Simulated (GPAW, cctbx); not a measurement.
# What do these deviations say about the bonding?

BeAg2HgBr6, Fm-3m (no. 225), a = 10.4448 Å, b = 10.4448 Å, c = 10.4448 Å, α = 90.00°, β = 90.00°, γ = 90.00°.

| atom | mult. | x | y | z |
| --- | --- | --- | --- | --- |
| Hg1 | 4 | 1/2 | 0 | 0 |
| Ag1 | 8 | 1/4 | 1/4 | 3/4 |
| Br1 | 24 | 0.2340 | 0 | 0 |
| Be1 | 4 | 0 | 0 | 0 |

The start was made by putting kin elements into a known structure type; the compound need not exist, or be stable, in this form.

Absolute values of the static structure factors of the conventional cell from DFT (PBE, GPAW) against free spherical atoms, in electrons:

```csv
hkl,d (Å),free atoms,crystal
111,6.030,215.51,214.66
020,5.222,230.78,231.88
022,3.693,403.30,400.17
131,3.149,299.14,298.91
222,3.015,718.50,720.32
040,2.611,1249.84,1250.61
133,2.396,369.35,369.56
042,2.336,181.77,181.63
242,2.132,338.01,339.18
333,2.010,432.24,432.67
```

**Question.** Which way does charge move, and which reflections show it best?

Project each element's phase sum on the total phase. At low angle |F| should rise if density moves to atoms that scatter in phase and fall if it moves to atoms that scatter against it.

| hkl | Hg in phase | Ag in phase | Br in phase | Be in phase | change (e) | (%) |
| --- | --- | --- | --- | --- | --- | --- |
| 111 | +4.0 | 0.0 | -2.4 | -4.0 | -0.85 | -0.4 |
| 020 | +4.0 | -8.0 | +8.2 | +4.0 | +1.11 | +0.5 |
| 022 | +4.0 | +8.0 | -7.7 | +4.0 | -3.12 | -0.8 |
| 131 | +4.0 | 0.0 | +0.8 | -4.0 | -0.22 | -0.1 |
| 222 | -4.0 | +8.0 | +23.5 | -4.0 | +1.82 | +0.3 |
| 040 | +4.0 | +8.0 | +23.4 | +4.0 | +0.77 | +0.1 |
| 133 | +4.0 | 0.0 | +4.0 | -4.0 | +0.21 | +0.1 |
| 042 | +4.0 | -8.0 | +7.5 | +4.0 | -0.14 | -0.1 |

Low-angle reflections that set elements apart and change by more than 0.05 e: 111, 020, 022, 131, 222, 133 and 042. The real-space density gives Voronoi charges Hg +0.42, Ag +0.41, Br -0.23, Be +0.15 e. The signs that these charges predict hold for 111, 020, 022, 131 and 222 and fail for 133 and 042, so the simple rule can't give the direction here. The reflections see the density near the nuclei and the atoms' change of size and shape; Voronoi cells count what crosses the midplanes.

What the underlying runs cost (BeAg2HgBr6), on shared hosts:

| program | run | level | atoms | k-mesh | cutoff | hardware | wall time |
| --- | --- | --- | --- | --- | --- | --- | --- |
| GPAW | relaxation | PBE | 10 | 3×3×3 | 570 eV | 4 MPI ranks of Arm Neoverse V1 | 2.4 min |
| GPAW | SCF and density | PBE | 10 | 3×3×3 | 450 eV | 4 MPI ranks of Arm Neoverse V1 | 24 s |
| cctbx | structure factors | – | – | – | – | 1 thread of Arm Neoverse V1 | 0.4 s |

Each time is that of one step. Some steps read the files of earlier runs, which need not all be listed here.

[Outputs are excerpts: Python notices, other lines and further rows are left out; steps that failed or that the build refused (PBEsol, TPSS) are not shown.]

[Logs are printed without paths, hosts, clocks, repeated set-up lines and the standing remarks that a program may print on its own settings, such as how far it seeks lower states.]
